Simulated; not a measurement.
# Quasiparticle gap of TeMoS (2H monolayer (Janus)), part 2 of 2

How far does one-shot GW move the PBE gap of TeMoS (2H monolayer (Janus))?

PBE, then G0W0 on it, plane waves, PAW. Known limits of the many-body steps: not at the basis limit; coarse mesh for a sheet; no spin-orbit coupling.

So far. Step 2 (The PBE band structure): The gap is indirect, with the least direct gap 0.40 eV higher. Step 3 (The quasiparticle correction): The gap on the mesh goes from 1.00 eV to 1.72 eV, a correction of +0.72 eV. Between the two edge states, bare exchange in place of the xc potential would open the gap by 5.10 eV, and correlation takes back 4.38 eV.

## 3. The quasiparticle correction (continued)

Level of this step: G0W0 on PBE, plane waves, PAW.

Limits: finite bands, cutoff and mesh; coarse mesh for a sheet; no spin-orbit coupling. v1 is the top filled band, c1 the lowest empty one. The levels before and after the correction (eV, zero at the valence-band top of each column):

|  | conduction bottom | valence top |
| --- | --- | --- |
| Kohn-Sham | 1.00 | 0.00 |
| G0W0 | 1.72 | 0.00 |

|  | level | occupation | energy (eV) |
| --- | --- | --- | --- |
| Kohn-Sham | Γ v2 | 2 | -1.062 |
| Kohn-Sham | Γ v1 | 2 | 0.000 |
| Kohn-Sham | Γ c1-c2 | 0 | 2.444 |
| Kohn-Sham | (0.333 0.333 0) v2 | 2 | -2.117 |
| Kohn-Sham | (0.333 0.333 0) v1 | 2 | -0.402 |
| Kohn-Sham | (0.333 0.333 0) c1 | 0 | 1.000 |
| Kohn-Sham | (0.333 0.333 0) c2 | 0 | 2.076 |
| G0W0 | Γ v2 | 2 | -0.954 |
| G0W0 | Γ v1 | 2 | 0.000 |
| G0W0 | Γ c1-c2 | 0 | 3.087 |
| G0W0 | (0.333 0.333 0) v2 | 2 | -2.294 |
| G0W0 | (0.333 0.333 0) v1 | 2 | -0.289 |
| G0W0 | (0.333 0.333 0) c1 | 0 | 1.718 |
| G0W0 | (0.333 0.333 0) c2 | 0 | 2.755 |

How the two edges are built up, in eV (the quasiparticle level is the starting level plus Σx plus Σc less Vxc):

| run | edge | start | Σx | Σc | Vxc | Z | QP |
| --- | --- | --- | --- | --- | --- | --- | --- |
| G0W0 | valence top | -5.11 | -18.00 | 0.64 | -17.16 | 0.70 | -5.31 |
| G0W0 | conduction bottom | -4.11 | -15.71 | -3.74 | -19.97 | 0.69 | -3.59 |

## 4. What spin-orbit coupling does to the gap

Spin-orbit coupling can split or shift the edges; a non-collinear run measures by how much.

This step: DFT, PBE with spin-orbit coupling, plane waves, PAW.

input.yaml reads:

```yaml
crystal:
  lattice:
    - [3.3671754282, 0.0, 0.0]
    - [-1.6835877141, 2.9160594598, 0.0]
    - [0.0, 0.0, 30.0]
  atoms:
    - { symbol: Mo, position: [0.3333333333, 0.6666666667, 0.5072013274] }
    - { symbol: S, position: [0.6666666667, 0.3333333333, 0.5562519844] }
    - { symbol: Te, position: [0.6666666667, 0.3333333333, 0.4437480156] }
  periodic: [true, true, false]
kpoints:
  mp_grid: { grid: [9, 9, 1] }
  band_path:
    path:
      - [0, 0, 0]
      - [0.5, 0, 0]
      - [0.3333333333333, 0.3333333333333, 0]
      - [0, 0, 0]
    npoints: 10
hamiltonian:
  xc: pbe
scf:
  occupations: { method: fermi_dirac, width: 0.02 }
  n_extra_bands: 10
magnetization:
  noncollinear: true
  spin_orbit: true
output:
  eigenvalues: true
  write_density: true
  write_potential: true
  elf: true
  volumetric_format: npy
```

Started as:

```console
$ dft run input.yaml --threads 3 --pin off --max-ram 92160MiB --backend cuda --events-out ev --progress --plain --runs-dir out --devices 1 --max-vram 13GiB
```

Numbers of over 12 decimals in the logs are rounded to 6 here.

What it wrote:

```text
[...]
GPUs: using 1 of 1 available (devices: 1).
[...]
non-collinear run that drives no moment, with spin-orbit: no starting moment large enough to seed its density (crystal.atoms[].spin), no starting occupations that ask for one, no magnetisation constraint and no magnetic field, so the semilocal B_xc is pinned to zero
[...]
GPU FFT provider: cuFFT
GPU libraries: cuBLAS 13.8.2, cuFFT 12.4.0, cuSOLVER 12.3.4
Crystal: 3 atoms, lattice volume = 294.567 Å³
Basis set: ecut = 420 eV, 5825 PW (Γ)
Bands: 46, of which v1, the nominal top of the filled ones, is band 36 counted from 1 (35 counted from 0)
Symmetry: 6 space group operations + 6 with time reversal
[...]
k-points: 12 of 81 (time reversal used)
Projection manifold: j_resolved (fully-relativistic pseudo-atomic orbitals)
[...]
GPU buffer pool allocated for 124416 grid points (all kernels)
[...]
SCF iter   1: F=—  HF=-12844.634591 eV  |F-HF|=—  |Δ(HF+E_count)|=         —  Δρ=3.20e-2  dr2=5.58e0  dr2_m=0.00e0 (ungated)  ethr=3.10e-3  |M|=0.00e0 ∫|m|=0.00e0 μB  |m|>n=0.0e0 m-floor=0.0e0 τ_xc=0.0e0  β_m=0.30  ⟨swp⟩=20.2  Hψ=4787  notcnv=0
[...]
spin=Noncollinear: Resta preconditioning applied to the charge; magnetization (m_x, m_y, m_z) channels mix plain (no charge-response kernel on spin).
SCF iter   2: F=—  HF=-12843.653677 eV  |F-HF|=—  |Δ(HF+E_count)|=   9.81e-1  Δρ=1.22e-2  dr2=1.01e0  dr2_m=0.00e0 (ungated)  ethr=3.10e-3  |M|=0.00e0 ∫|m|=0.00e0 μB  |m|>n=0.0e0 m-floor=0.0e0 τ_xc=0.0e0  β_m=0.30  ⟨swp⟩=4.1  Hψ=1381  notcnv=0  defer=30
[...]
SCF iter  11: F=-12843.452353 eV  HF=-12843.452353 eV  |F-HF|=5.36e-8  |Δ(HF+E_count)|=   1.06e-7  Δρ=3.79e-6  dr2=6.53e-8  dr2_m=0.00e0 (ungated)  ethr=2.78e-10  |M|=0.00e0 ∫|m|=0.00e0 μB  |m|>n=0.0e0 m-floor=0.0e0 τ_xc=0.0e0  ⟨swp⟩=18.8  Hψ=3268  notcnv=0
SCF 1 converged in 11 iterations: F = -12843.452353 eV  dr2 = 6.53e-8
[...]
SCF converged after 11 iterations
Magnetization: |M| = 0.0000 μB,  M = (+0.0000, +0.0000, +0.0000) μB
Absolute magnetization: 0.0000 μB (∫|m|)
  site 0: m = (+0.0000, +0.0000, +0.0000) μB, |m| = 0.0000 μB  (R = 1.01 Å)
  site 1: m = (+0.0000, +0.0000, +0.0000) μB, |m| = 0.0000 μB  (R = 1.01 Å)
  site 2: m = (+0.0000, +0.0000, +0.0000) μB, |m| = 0.0000 μB  (R = 1.12 Å)
Free energy (F): -12843.452353 eV
[...]
Internal energy: -12843.452353 eV  (E = F + TS)
E sigma→0 (E₀):  -12843.452353 eV
Fermi energy:    -4.610999 eV
[...]
--- Band table (eV; the first three rows and the last of 12) ---
  k-point 0: bands = [... 32 lower, -6.0954, -6.0954, -5.1010, -5.1010, -2.6916 (-2.6916°), -2.6916 (-2.6916°), -2.6413 (-2.6413°), -2.6413 (-2.6413°), ... 6 higher]
  k-point 1: bands = [... 32 lower, -6.2685, -6.2352, -5.2026, -5.1660, -2.9284, -2.8545, -2.6628, -2.6476, ... 6 higher]
  k-point 2: bands = [... 32 lower, -6.3797, -6.3234, -5.6508, -5.6184, -3.7072, -3.6957, -2.9387, -2.9279, ... 6 higher]
  k-point 11: bands = [... 32 lower, -7.2292, -7.2122, -5.5959, -5.4081, -4.1188, -4.0921, -3.0273, -3.0231, ... 6 higher]
  ° read free of the cell's end (the report's vacuum.weakly_bound_levels)
```

Run time: 18 s. Hardware: 1 × NVIDIA H100 80GB HBM3 (shared by 6 runs) with 3 threads of AMD EPYC 7R13 (Zen 3), shared host; peak memory 1.4 GiB.

Numbers from this step:

```
filled bands                    : 36
gap                             : 0.9814 eV
valence top at                  : k = (0.050, 0.000, 0.000)
conduction bottom at            : K
least direct gap                : 1.289 eV
cell height                     : 30.00 Å
thickness between outer atoms   : 3.375 Å
ionisation potential (top face) : 5.843 eV
electron affinity (top face)    : 4.861 eV
```

The gap stands −0.02 eV against PBE.

With spin-orbit coupling the PBE gap goes from 1.000 eV to 0.981 eV, a change of −0.018 eV, read at the same corners and edge points and on the mesh. Added to the G0W0 gap, 1.718 eV, it gives 1.700 eV.

## 5. Outcome

| Item | Value |
| --- | --- |
| PBE gap | 1.00 eV, indirect |
| G0W0 gap on the mesh | 1.72 eV, from k = Γ to k = (0.333, 0.333, 0.000) |
| with the spin-orbit change | 1.70 eV |
| GW settings | 9×9×1 mesh, 771 empty bands, screening to 110 eV |
| known limits | not at the basis limit; coarse mesh for a sheet |

What this shows: G0W0 changes the gap by +0.72 eV, from 1.00 eV to 1.72 eV on the mesh: the valence edge shifts by −0.20 eV and the conduction edge by +0.52 eV on the run's own scale; in a sheet such absolute shifts are far from their band limit. Z is 0.70 and 0.69 at the edges. The GW step took 5.1 min, about 30 times the 10 s of the PBE step. Bands and cutoff are finite, so the gap is not at the basis limit. The miss can reach some tenths of an eV and take either sign; the mesh is an error of its own. The mesh in the plane is coarse for a sheet; gap and any exciton binding can still move on denser ones.

[Paths, hosts, dates, memory and timing lines, banners, echoed tables and standing remarks are left out of the program output.]

[Logs are printed without paths, hosts, clocks, repeated set-up lines and the standing remarks that a program may print on its own settings, such as how far it seeks lower states.]

[Runs of the session that timed out or met a known fault of the program may be left out.]

[Cells called generated may have been cut or substituted from an entry of the Crystallography Open Database or the Materials Project.]

[Hosts, paths, dates, database ids (printed as entryN), source tags and the programs' standing remarks are cut or masked in the printed files.]
